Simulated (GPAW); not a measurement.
Entries from a set of simulations; values are calculated unless marked as measured.

**1T-MgBr2 monolayer: work function by functional and basis**

The cell holds 3 atoms: 2 Br and 1 Mg. Cell: a = 3.878 Å, b = 3.878 Å, c = 17.020 Å, α = 90.0°, β = 90.0°, γ = 120.0°. Vacuum lies along c.

| Property | Result |
| --- | --- |
| method | GPAW, PAW setups; slab in vacuum (and 2 further levels or steps) |
| program | GPAW 26.7.0 |
| settings of one run | mode pw, cutoff 400 eV, PBE, k mesh (9, 9), fermi-dirac smearing, smearing width 0.05 eV, nbands 200, dipole on, probe 4.8 Å, vac 7 Å |
| cost | 10 runs, 9.9 min in all on 1 thread of Arm Neoverse V2, shared host (the runs of this entry) |
| notes | Work functions of a gapped slab move with the place of the Fermi level in the gap; over the runs without a planted fault the highest filled level on the mesh lies 7.35 (revPBE) to 7.73 eV (vdW-DF2) under the upper vacuum level. The layer’s cell and atoms come from the relaxation; spin-orbit coupling and temperature are left out. |
| work function, both faces (Fermi level placed in the gap by the smearing) | 4.95 eV |
| ionisation energy from the upper face (highest filled level on the mesh) | 7.42 eV |
| electron affinity from the upper face (lowest empty Kohn-Sham level on the mesh) | 2.64 eV |
| dipole along the normal | -2.5e-5 e Å, near the numerical noise |

With plane waves and PBE the ionisation energy from the upper face is 7.42 eV and the Kohn-Sham electron affinity 2.64 eV. The levels nearest the Fermi level on the mesh lie 4.78 eV apart, so the slab is gapped there: the smearing puts the Fermi level inside the gap, and from either face the ionisation energy is the work function plus 2.5 eV. Both are Kohn-Sham levels on the mesh, and semilocal gaps are too small, so the affinity tends to come out too large and the ionisation energy too small.

[Hosts, paths, dates, database ids (printed as entryN), source tags and the programs' standing remarks are cut or masked in the printed files.]
